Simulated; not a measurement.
λ, α²F and ρ(T) of BaNiB in the AlB2 type. The structure is hexagonal, space group P-6m2 (No. 187). Conventional cell: a = 3.493 Å, b = 3.493 Å, c = 4.883 Å, α = 90.00°, β = 90.00°, γ = 120.00°. Nearest to Ba lie 6 B at 3.17 Å and 6 Ni at 3.17 Å and 6 Ba at 3.49 Å. B has 3 Ni at 2.02 Å and 6 Ba at 3.17 Å nearest. Nearest to Ni lie 3 B at 2.02 Å and 6 Ba at 3.17 Å. Farther neighbours are not listed. The calculation used DFT LDA, scalar-relativistic, plane waves, PAW; PAW set soft_1, with cutoff 420 eV, 9×9×6 k-mesh, Methfessel-Paxton occupations, smearing width 0.2 eV, 18×18×8 scattering mesh, 3×3×2 q-mesh, PAW set soft 1 in one of its runs. The run is LDA, q 3×3×2, k 9×9×6, scattering 18×18×8, the coupling constant λ is 0.907 and the log mean phonon energy ħω_log is 11.8 meV. The states at the Fermi level are 0.969 states/eV/spin/cell. The Drude plasma energy is 5.25, 5.25, 4.48 eV (xx, yy, zz), the Hall coefficient at 300 K is -26, -26, -13 (field along x, y, z) × 10⁻¹¹ m³/C and the change between its two finest scattering meshes is λ 1 %, resistivity at 300 K 133 %. The time of that run is 11 min. It took 9 runs, 34 min in all on 4 threads of Arm Neoverse V1, shared host (the runs of this entry). On the last rung that gave a resistivity at the base settings (q 3×3×2, k 9×9×6, scattering 18×18×8), BaNiB in the AlB2 type has λ = 0.91 and a phonon-limited resistivity of 42.5 μΩ cm at 300 K. The structure was built from a prototype and need not be the compound's stable phase. In doubt: the program doubts the meshes or the phonons of the coupling sums (in some of the runs), which bears on λ, Tc and transport values. This run has no spin polarisation, although Ni can carry a moment. The program's warnings: eigensolver not converged and vibrations at or below zero. The resistivity is not converged: the component that moves most changes by 133 % between the two finest meshes at 300 K. The structure is a hand-built model. At 800 K the mean free path from ρℓ/ρ falls to about 0.83 nm in the direction where it is shortest, a few atomic spacings, where real metals begin to saturate below the Boltzmann values. In the run quoted no mode is imaginary at the wavevectors of the 3×3×2 mesh; wavevectors off that mesh are interpolated. In the plain interpolation 0.62 % of the modes are imaginary. Only scattering by harmonic phonons counts; impurities, grain boundaries and thermal expansion are left out. The structure was built by hand as an ordered model, and its stability against other phases was not tested.

```
Ba B Ni
1.0
     3.49254    0.00000    0.00000
    -1.74627    3.02463    0.00000
     0.00000    0.00000    4.88298
Ba B Ni
1 1 1
Cartesian
  0.0000 0.0000 0.0000
  0.0000 2.0164 2.4415
  1.7463 1.0082 2.4415
```

[Logs are printed without paths, hosts, clocks, repeated set-up lines and the standing remarks that a program may print on its own settings, such as how far it seeks lower states.]

[Hosts, paths, dates, database ids (printed as entryN), source tags and the programs' standing remarks are cut or masked in the printed files.]
